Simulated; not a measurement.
## Lattice dynamics of (MgO)2(LiF)1 [001] superlattice, started as rocksalt type

How does (MgO)2(LiF)1 [001] superlattice, started as rocksalt type vibrate, and is this structure a minimum?

Method: DFT LDA, scalar-relativistic, plane waves, PAW.

Report form: the programs' logs are mostly left out.

The structure was built from a prototype and need not be the compound's stable phase.

## Step 1: The starting structure

The structure is tetragonal, space group I4/mmm (No. 139). The conventional cell has a = 2.934 Å, b = 2.934 Å, c = 12.450 Å, α = 90.00°, β = 90.00°, γ = 90.00°. F has 2 Mg at 2.07 to 2.08 Å and 4 Li at 2.08 Å nearest. Li has 2 O at 2.07 to 2.08 Å and 4 F at 2.08 Å nearest. Nearest to Mg lie 5 O at 2.07 to 2.08 Å and 1 F at 2.07 Å. Nearest to O lie 1 Li at 2.07 Å and 5 Mg at 2.07 to 2.08 Å. Farther neighbours and most contacts between anions are not listed.

As a file:

```cif
data_structure
_symmetry_space_group_name_H-M 'P 1'
_symmetry_Int_Tables_number 1
_cell_length_a 2.9345
_cell_length_b 2.9345
_cell_length_c 6.5617
_cell_angle_alpha 102.921
_cell_angle_beta 77.079
_cell_angle_gamma 90.000
_cell_volume 53.61
loop_
_atom_site_label
_atom_site_type_symbol
_atom_site_fract_x
_atom_site_fract_y
_atom_site_fract_z
_atom_site_occupancy
F1 F 0.16667 0.83333 0.66667 1
Li2 Li 0.66667 0.33333 0.66667 1
Mg3 Mg 0.00000 0.00000 0.00000 1
Mg4 Mg 0.33333 0.66667 0.33333 1
O5 O 0.50000 0.50000 0.00000 1
O6 O 0.83333 0.16667 0.33333 1
```

## Step 2: Relaxation

Harmonic phonons are second derivatives at a point where the forces vanish, and they are wanted at zero stress, so atoms and cell are relaxed first.

The input, input.yaml:

```yaml
crystal:
  lattice:
    - [2.075, 2.075, 0.0]
    - [-2.075, 2.075, 0.0]
    - [2.075, 0.0, 6.225]
  atoms:
    - { symbol: F, position: [0.166667, 0.833333, 0.666667] }
    - { symbol: Li, position: [0.666667, 0.333333, 0.666667] }
    - { symbol: Mg, position: [0.0, 0.0, 0.0] }
    - { symbol: Mg, position: [0.333333, 0.666667, 0.333333] }
    - { symbol: O, position: [0.5, 0.5, 0.0] }
    - { symbol: O, position: [0.833333, 0.166667, 0.333333] }
kpoints:
  mp_grid: { grid: [8, 8, 8] }
hamiltonian:
  xc: lda
scf:
  occupations: { method: gaussian, width: 0.02 }
output:
  forces: true
  stress: true
  eigenvalues: true
relax:
  adjacent_minimum: "off"
  f_tol: 0.005
  max_steps: 80
  cell: { stress_tol: 0.05 }
```

Started as:

```sh
$ dft run input.yaml --threads 8 --pin off --max-ram 14336MiB --backend cpu --events-out ev --progress --plain --runs-dir out
```

Run time: 3.6 s. Hardware: 8 threads of AMD EPYC 9R45, shared host; peak memory 0.51 GiB.

The steps of the relaxation:

```tsv
step	energy less that of the first step (eV)	largest force component (eV/Å)	pressure (GPa)	volume (Å³)
1	0.0000	0.5123	-4.16	53.61
2	-0.0367	0.1641	-2.42	52.83
3	-0.0517	0.1201	-0.26	51.99
4	-0.0533	0.0303	-0.01	51.88
5	-0.0535	0.0024	0.01	51.86
6	-0.0535	0.0013	0.00	51.86
7*	-0.0451	0.0013	-0.29	51.86
8	-0.0458	0.0002	0.00	51.76
9*	-0.0454	0.0002	-0.01	51.76
```

Relaxation steps marked * repeat the geometry before them on a plane-wave basis chosen anew for their cell, so energy and pressure can jump there.

The run keeps the 16 symmetry operations that it works with, so distortions that break them were not tested.

```tsv
conventional cell, symmetrised	before	after	change
a (Å)	2.934	2.901	-1.2 %
b (Å)	2.934	2.901	-1.2 %
c (Å)	12.450	12.304	-1.2 %
volume (Å³/atom)	8.93	8.63	-3.4 %
```

The atoms that moved most (Å, as changes of fractional coordinates times the final cell):

```tsv
atom	dx	dy	dz	length
O6	0.000	0.000	0.040	0.040
O5	0.000	0.000	-0.040	0.040
```

The relaxed structure:

```xyz
6
Lattice="2.0510 2.0510 0.0000 -2.0510 2.0510 0.0000 2.0510 0.0000 6.1518" Properties=species:S:1:pos:R:3 pbc="T T T"
F     0.0000    2.0510    4.1012
Li    2.0510    2.0510    4.1012
Mg    0.0000    0.0000   -0.0031
Mg    0.0000    2.0510    2.0537
O     0.0000    2.0510   -0.0405
O     2.0510    2.0510    2.0911
```

This step gave:

```yaml
pressure: -0.008375 GPa
gap_on_the_k_mesh: 5.462 eV
volume_per_atom: 8.626 Å³
direct_gap_on_mesh: 5.462 eV
```

In this step the volume went from 8.93 to 8.63 Å³/atom.

## Step 3: Relaxing to small forces for the phonons

Phonons need a cell at rest on their own settings, so the relaxation is repeated with tight tolerances on forces and stress, using the mesh and the filling of the phonon run that follows.

The input, input.yaml:

```yaml
crystal:
  lattice:
    - [2.051036, 2.051036, 0.0]
    - [-2.051036, 2.051036, 0.0]
    - [2.051036, 0.0, 6.1518405351]
  atoms:
    - { symbol: F, position: [0.1666666667, 0.8333333333, 0.6666666667] }
    - { symbol: Li, position: [0.6666666667, 0.3333333333, 0.6666666667] }
    - { symbol: Mg, position: [0.000254173, -0.000254173, -0.000508346] }
    - { symbol: Mg, position: [0.3330791603, 0.6669208397, 0.3338416794] }
    - { symbol: O, position: [0.5032912945, 0.4967087055, -0.0065825891] }
    - { symbol: O, position: [0.8300420388, 0.1699579612, 0.3399159224] }
kpoints:
  mp_grid: { grid: [8, 8, 8] }
hamiltonian:
  xc: lda
scf:
  occupations: { method: fixed }
output:
  forces: true
  stress: true
  eigenvalues: true
  write_density: true
  write_potential: true
  elf: true
  volumetric_format: npy
relax:
  adjacent_minimum: "off"
  f_tol: 0.001
  max_steps: 60
  cell: { stress_tol: 0.01 }
```

It took 0.85 s on 8 threads; peak memory 0.5 GiB; 5.1 s of CPU time.

Little changed from the start: no atom moved by 0.005 Å and no cell edge by 0.1 %.

Numbers from this step:

```
pressure : -0.005247 GPa
```

Valence density in the ac plane of the conventional cell at fractional y = 0.000, with atoms of F and Li and Mg and O within 0.2 Å of it. It is the smooth field of the valence electrons, not physical close to the nuclei.

Ten steps, logarithmic in the rise over the least value, from '0' (0 e/Å³) to '9' (22 e/Å³), each cell a mean:
```
65300000000135
11100000000011
44321000001234
77642100113467
66532100012456
32210000001122
44200000000124
99731000001479
98620000001368
22100000000012
44321000001234
87642100012468
77531000012467
32210000000122
44200000000124
99731000001479
88620000001368
22100000000012
43321000001234
76542100012467
76532100012456
33211000001123
21000000000011
76410000000146
```
Columns run along a (2.9 Å), rows up along c (12.3 Å), edges of the conventional cell, whose origin can differ from the input's. Atoms in or near the plane, at fractional coordinates: F at (0.00, 0.50), Li at (0.00, 0.00), Mg at (0.00, 0.67), Mg at (0.00, 0.33), O at (0.00, 0.16), O at (0.00, 0.84).

ELF in the ac plane of the conventional cell at fractional y = 0.000, with atoms of F and Li and Mg and O within 0.2 Å of it. It is the smooth field of the valence electrons, not physical close to the nuclei.

Values, 24 rows by 14 columns, each cell a mean:
```
0.69 0.59 0.31 0.07 0.02 0.02 0.03 0.03 0.03 0.02 0.02 0.11 0.38 0.63
0.29 0.28 0.26 0.20 0.13 0.07 0.04 0.03 0.04 0.07 0.14 0.21 0.26 0.28
0.79 0.79 0.77 0.69 0.52 0.30 0.13 0.08 0.15 0.34 0.57 0.72 0.78 0.79
0.47 0.61 0.77 0.80 0.70 0.46 0.20 0.12 0.25 0.52 0.75 0.81 0.74 0.58
0.66 0.73 0.79 0.77 0.63 0.39 0.18 0.11 0.21 0.44 0.68 0.78 0.78 0.70
0.59 0.57 0.53 0.43 0.28 0.16 0.08 0.06 0.10 0.18 0.32 0.46 0.54 0.58
0.22 0.19 0.14 0.07 0.05 0.06 0.07 0.07 0.07 0.06 0.05 0.08 0.15 0.20
0.29 0.34 0.35 0.21 0.06 0.06 0.09 0.10 0.08 0.05 0.08 0.25 0.37 0.33
0.34 0.36 0.32 0.15 0.05 0.06 0.09 0.10 0.08 0.05 0.06 0.20 0.33 0.35
0.18 0.15 0.11 0.06 0.05 0.05 0.05 0.06 0.05 0.04 0.05 0.07 0.12 0.16
0.70 0.68 0.63 0.49 0.29 0.13 0.05 0.03 0.05 0.15 0.33 0.53 0.64 0.69
0.60 0.69 0.78 0.77 0.61 0.33 0.10 0.04 0.14 0.38 0.67 0.79 0.77 0.67
0.70 0.75 0.78 0.73 0.54 0.27 0.09 0.04 0.11 0.33 0.60 0.75 0.78 0.73
0.53 0.50 0.44 0.30 0.16 0.07 0.04 0.03 0.05 0.09 0.20 0.35 0.46 0.51
0.22 0.19 0.12 0.05 0.04 0.05 0.07 0.07 0.07 0.05 0.03 0.06 0.14 0.19
0.29 0.35 0.36 0.21 0.06 0.06 0.09 0.10 0.08 0.05 0.08 0.26 0.37 0.33
0.33 0.35 0.31 0.15 0.05 0.06 0.09 0.09 0.08 0.05 0.06 0.20 0.32 0.34
0.21 0.19 0.16 0.12 0.08 0.07 0.06 0.06 0.06 0.07 0.09 0.13 0.17 0.20
0.74 0.73 0.69 0.59 0.42 0.24 0.11 0.08 0.13 0.27 0.47 0.62 0.70 0.73
0.53 0.64 0.77 0.79 0.68 0.44 0.19 0.11 0.24 0.49 0.73 0.80 0.76 0.62
0.60 0.69 0.79 0.80 0.68 0.44 0.20 0.11 0.23 0.49 0.72 0.80 0.77 0.66
0.71 0.70 0.66 0.56 0.38 0.21 0.09 0.06 0.11 0.24 0.43 0.59 0.67 0.70
0.22 0.19 0.13 0.09 0.06 0.04 0.03 0.03 0.03 0.04 0.07 0.09 0.13 0.19
0.91 0.81 0.51 0.11 0.02 0.02 0.03 0.03 0.03 0.02 0.02 0.20 0.59 0.85
```
Columns run along a (2.9 Å), rows up along c (12.3 Å), edges of the conventional cell, whose origin can differ from the input's. Atoms in or near the plane, at fractional coordinates: F at (0.00, 0.50), Li at (0.00, 0.00), Mg at (0.00, 0.67), Mg at (0.00, 0.33), O at (0.00, 0.16), O at (0.00, 0.84).

Electrostatic potential energy in the ac plane of the conventional cell at fractional y = 0.000, with atoms of F and Li and Mg and O within 0.2 Å of it. With pseudopotentials it is smooth inside the atoms' cores, unlike the true potential.

Ten even steps from '_' (-52 eV) to '@' (11 eV), each cell a mean:
```
++++##%%@@@@@@@@@@@@@@%%**++
@@@@@@@@@@@@@@@@@@@@@@@@@@@@
**##%%@@@@@@@@@@@@@@@@@@%%##
..::==##@@@@@@@@@@@@@@**--::
--==**%%@@@@@@@@@@@@@@%%++==
%%@@@@@@@@@@@@@@@@@@@@@@@@@@
++**##%%@@@@@@@@@@@@@@%%##**
____::**%%@@@@@@@@@@##++..__
__..--**%%@@@@@@@@@@%%**--..
####%%@@@@@@@@@@@@@@@@%%%%##
####%%@@@@@@@@@@@@@@@@@@%%##
::::==##@@@@@@@@@@@@@@**--::
::--++%%@@@@@@@@@@@@@@##++--
%%%%@@@@@@@@@@@@@@@@@@@@@@%%
++**##%%@@@@@@@@@@@@@@%%##++
____::++%%@@@@@@@@@@##++..__
__..--**%%@@@@@@@@@@%%**--..
##%%%%@@@@@@@@@@@@@@@@@@%%%%
##%%@@@@@@@@@@@@@@@@@@@@%%%%
..::==##@@@@@@@@@@@@@@##==::
::--++%%@@@@@@@@@@@@@@##==--
%%@@@@@@@@@@@@@@@@@@@@@@@@%%
%%%%@@@@@@@@@@@@@@@@@@@@%%%%
====**%%@@@@@@@@@@@@@@##**==
```
Columns run along a (2.9 Å; values clipped at the 3rd and 97th percentile), rows up along c (12.3 Å), edges of the conventional cell, whose origin can differ from the input's. Atoms in or near the plane, at fractional coordinates: F at (0.00, 0.50), Li at (0.00, 0.00), Mg at (0.00, 0.67), Mg at (0.00, 0.33), O at (0.00, 0.16), O at (0.00, 0.84).

The largest force component left is 0.18 meV/Å and the pressure is -0.005 GPa, within the tolerances set. The cell now holds 8.63 Å³/atom.

## Step 4: Zone-centre response

The zone centre is the only wavevector solved here; it holds the modes that light can see, as far as symmetry allows. The response to a homogeneous field gives the Born charges and the dielectric tensor, and its change with displacement the Raman tensors.

The input, input.yaml:

```yaml
crystal:
  lattice:
    - [2.0510246597, 2.0510246597, 0.0]
    - [-2.0510246597, 2.0510246597, 0.0]
    - [2.0510246597, 0.0, 6.1517689478]
  atoms:
    - { symbol: F, position: [0.1666666667, 0.8333333333, 0.6666666667] }
    - { symbol: Li, position: [0.6666666667, 0.3333333333, 0.6666666667] }
    - { symbol: Mg, position: [0.0002540397, -0.0002540397, -0.0005080794] }
    - { symbol: Mg, position: [0.3330792936, 0.6669207064, 0.3338414128] }
    - { symbol: O, position: [0.5032921946, 0.4967078054, -0.0065843892] }
    - { symbol: O, position: [0.8300411387, 0.1699588613, 0.3399177226] }
kpoints:
  mp_grid: { grid: [8, 8, 8] }
hamiltonian:
  xc: lda
scf:
  occupations: { method: fixed }
output:
  eigenvalues: true
phonons:
  method: dfpt
  dielectric: true
  rigid_motions: translations
  raman: true
```

Wall time 1.8 min (8 threads); peak memory 3 GiB; 13 min of CPU time.

This step gave:

```yaml
sum_rule_residual_before_enforcement: 1.58e-4 eV/Å²
miss_of_the_charge_sum_rule: 0.002367 e
estimated_error_of_the_dielectric_tensor: 0.006481
estimated_error_of_the_born_charges: 0.01101 e
point_group: 4/mmm
highest_optical_mode_at_the_zone_centre_no_lo_to_term: 545.7 cm⁻¹
lowest_optical_zone_centre_mode: 220.8 cm⁻¹
mean_high_frequency_dielectric_constant: 2.821
largest_born_charge_third_of_the_trace: 1.916 e
mean_static_dielectric_constant: 9.856
top_of_the_zone_centre_spectrum_with_the_field: 720.1 cm⁻¹
```

Without the LO-TO term. Patterns of degenerate modes are one choice out of their space. Modes at Γ, with each element's share of the kinetic energy:

```tsv
mode	frequency (cm⁻¹)	symmetry	F %	Li %	Mg %	O %
1	0.0	acoustic	18	7	46	30
2	0.0	acoustic	18	7	46	30
3	0.0	acoustic	18	7	46	30
4	220.8	Eu	81	3	13	3
5	220.8	Eu	81	3	13	3
6	248.6	Eg	0	0	72	28
7	248.6	Eg	0	0	72	28
8	286.9	Eu	0	91	6	2
9	286.9	Eu	0	91	6	2
10	364.6	A2u	47	2	40	11
11	381.5	A1g	0	0	74	26
12	398.1	A2u	16	50	0	34
13	457.5	Eu	1	0	35	64
14	457.5	Eu	1	0	35	64
15	476.9	Eg	0	0	28	72
16	476.9	Eg	0	0	28	72
17	543.3	A2u	20	42	14	25
18	545.7	A1g	0	0	26	74
```

Displacements in mode 5 (220.8 cm⁻¹), the largest set to 1:
```
F1   1.00  0.00  0.00
Li2 -0.29  0.00  0.00
Mg3 -0.25  0.00  0.00
Mg4 -0.25  0.00  0.00
O5  -0.15  0.00  0.00
O6  -0.15  0.00  0.00
```

Displacements in mode 6 (248.6 cm⁻¹), the largest set to 1:
```
F1   0.00  0.00  0.00
Li2  0.00  0.00  0.00
Mg3  1.00 -0.14  0.00
Mg4 -1.00  0.14  0.00
O5   0.77 -0.11  0.00
O6  -0.77  0.11  0.00
```

Optical modes at the zone centre, without and with the macroscopic field of the longitudinal modes; each column is sorted by frequency, so a row need not hold one and the same mode. Modes with and without the field, by row:

```tsv
rank among optical modes	no field (cm⁻¹)	q along (1, 0, 0) (cm⁻¹)	q along (0, 0, 1) (cm⁻¹)
1	220.8	220.8	220.8
2	220.8	243.8	220.8
3	248.6	248.6	248.6
4	248.6	248.6	248.6
5	286.9	286.9	286.9
6	286.9	312.4	286.9
7	364.6	364.6	381.5
8	381.5	381.5	388.9
9	398.1	398.1	457.5
10	457.5	457.5	457.5
11	457.5	476.9	476.9
12	476.9	476.9	476.9
13	476.9	543.3	542.9
14	543.3	545.7	545.7
15	545.7	720.1	680.4
```

Born charge (rows field, columns displacement) (e), principal values of the symmetric part by kind of site:

```tsv
atom	atoms with these values	low	middle	high	mean
F1	1	-1.51	-1.09	-1.09	-1.23
Li2	1	1.03	1.03	1.20	1.09
Mg3	2	1.80	1.97	1.97	1.92
O5	2	-1.94	-1.94	-1.65	-1.84
```

In full for Mg3:

```
1.97 0.00 0.00
0.00 1.97 0.00
0.00 0.00 1.80
```

High-frequency dielectric tensor:

```
2.85 0.00 0.00
0.00 2.85 0.00
0.00 0.00 2.76
```

Static dielectric tensor (ions relaxed, fixed cell):

```
10.20  0.00  0.00
 0.00 10.20  0.00
 0.00  0.00  9.16
```

Transverse modes. Lines of the infrared spectrum (strongest = 100):

```tsv
position (cm⁻¹)	label	relative intensity
221	Eu	18
249	Eg	0.0
287	Eu	14
365	A2u	45
382	A1g	0.0
398	A2u	16
458	Eu	100
477	Eg	0.0
543	A2u	0.1
546	A1g	0.0
```

Activity x (w_L - w)^4 (n + 1)/w, 532 nm, 300 K; modes without the macroscopic field alone. Lines of the Raman spectrum (strongest = 100):

```tsv
position (cm⁻¹)	label	relative intensity
221	Eu	0.0
249	Eg	1.2
287	Eu	0.0
365	A2u	0.0
382	A1g	100
398	A2u	0.0
458	Eu	0.0
477	Eg	6.6
543	A2u	0.0
546	A1g	2.3
```

Before it was imposed, the acoustic sum rule was missed by 1.6e-4 eV/Å² and the charge sum rule by 0.0024 e. Small misses are needed for a sound result but don't prove that mesh and cutoff are converged. The lowest optical mode is real, 221 cm⁻¹.

## Step 5: Isotope substitution, element Li, natural mass 6.94 amu

An isotope changes the mass and not the force constants, so no new electronic calculation is needed; the shifts show which modes move this element.

The same force constants with the mass of Li changed from 6.940 to 6.015 u (phonopy, no LO-TO term). Both lists are sorted by frequency; levels can cross, so a row need not hold one and the same mode. Modes under 3 cm⁻¹ are left out. Isotope shifts, by row:

```tsv
q	rank	natural mass (cm⁻¹)	changed mass (cm⁻¹)
0 0 0	4	220.8	221.2
0 0 0	5	220.8	221.2
0 0 0	6	248.6	248.6
0 0 0	7	248.6	248.6
0 0 0	8	286.9	306.3
0 0 0	9	286.9	306.3
0 0 0	10	364.6	365
0 0 0	11	381.5	381.5
0 0 0	12	398.1	411.2
0 0 0	13	457.5	457.5
0 0 0	14	457.5	457.5
0 0 0	15	476.9	476.9
0 0 0	16	476.9	476.9
0 0 0	17	543.3	545.7
0 0 0	18	545.7	561.8
```

A mode of this element alone would shift by +7.41 %. The highest zone-centre frequency without the field goes from 545.7 to 561.8 cm⁻¹ (+2.9 %). The product of the frequency ratios over all optical modes at Γ is 1.223; the product rule, (m/m′)^(3k/2) (M′/M)^(3/2) with k = 1 such atoms and M the mass of the cell, gives 1.223.

## Step 6: Isotope substitution, element Mg, natural mass 24.305 amu

The same for Mg, from 24.30 to 25.98 u.

The same force constants with the mass of Mg changed from 24.305 to 25.983 u (phonopy, no LO-TO term). Both lists are sorted by frequency; levels can cross, so a row need not hold one and the same mode. Modes under 3 cm⁻¹ are left out. Isotope shifts, by row:

```tsv
q	rank	natural mass (cm⁻¹)	changed mass (cm⁻¹)
0 0 0	4	220.8	219.9
0 0 0	5	220.8	219.9
0 0 0	6	248.6	242.6
0 0 0	7	248.6	242.6
0 0 0	8	286.9	286.3
0 0 0	9	286.9	286.3
0 0 0	10	364.6	359.7
0 0 0	11	381.5	371.9
0 0 0	12	398.1	398.1
0 0 0	13	457.5	452.4
0 0 0	14	457.5	452.4
0 0 0	15	476.9	472.7
0 0 0	16	476.9	472.7
0 0 0	17	543.3	540.9
0 0 0	18	545.7	541.4
```

A mode of this element alone would shift by -3.28 %. The highest zone-centre frequency without the field goes from 545.7 to 541.4 cm⁻¹ (-0.8 %). The product of the frequency ratios over all optical modes at Γ is 0.858; the product rule, (m/m′)^(3k/2) (M′/M)^(3/2) with k = 2 such atoms and M the mass of the cell, gives 0.858.

## Step 7: Another isotope, element O, natural mass 15.999 amu

The same for O, from 16.00 to 18.00 u.

A mode of this element alone would shift by -5.72 %. The highest zone-centre frequency without the field goes from 545.7 to 536.1 cm⁻¹ (-1.8 %). The product of the frequency ratios over all optical modes at Γ is 0.742; the product rule, (m/m′)^(3k/2) (M′/M)^(3/2) with k = 2 such atoms and M the mass of the cell, gives 0.742.

## Step 8: Results

```yaml
space_group_after_relaxation_within_0p01_a: I4/mmm
volume_per_atom: 8.63 Å³
gap_on_the_k_mesh: 5.46 eV
highest_optical_mode_at_the_zone_centre_no_lo_to_term: 546 cm⁻¹
top_of_the_zone_centre_spectrum_with_the_field: 720 cm⁻¹
lowest_optical_zone_centre_mode: 221 cm⁻¹
mean_high_frequency_dielectric_constant: 2.82
mean_static_dielectric_constant: 9.86
largest_born_charge_third_of_the_trace: 1.92 e
imaginary_modes_at_gamma_the_only_wavevector_solved: none
```

The structure is stable against zone-centre distortions, since no mode there is imaginary; runs at other wavevectors are not part of this account. Without the field, the optical modes at Γ span 221 to 546 cm⁻¹. The dispersion is not part of this account. The highest mode in this list at Γ, 545.7 cm⁻¹, is mostly motion of O (74 % of the kinetic energy). With the macroscopic field of the longitudinal modes the top of the zone-centre spectrum lies at 720 cm⁻¹, against 546 cm⁻¹ without it. Lattice motion raises the mean dielectric constant from 2.821 to 9.856. The strongest infrared line is at 458 cm⁻¹. Averaged over orientations, the strongest Raman line at 532 nm and 300 K is at 382 cm⁻¹. The starting cell was built on a prototype and not taken from a measurement, so the phase need not exist. These are harmonic frequencies at zero temperature: anharmonic shifts, linewidths and thermal expansion are left out.

[Logs are printed without paths, hosts, clocks, repeated set-up lines and the standing remarks that a program may print on its own settings, such as how far it seeks lower states.]

[Hosts, paths, dates, database ids (printed as entryN), source tags and the programs' standing remarks are cut or masked in the printed files.]
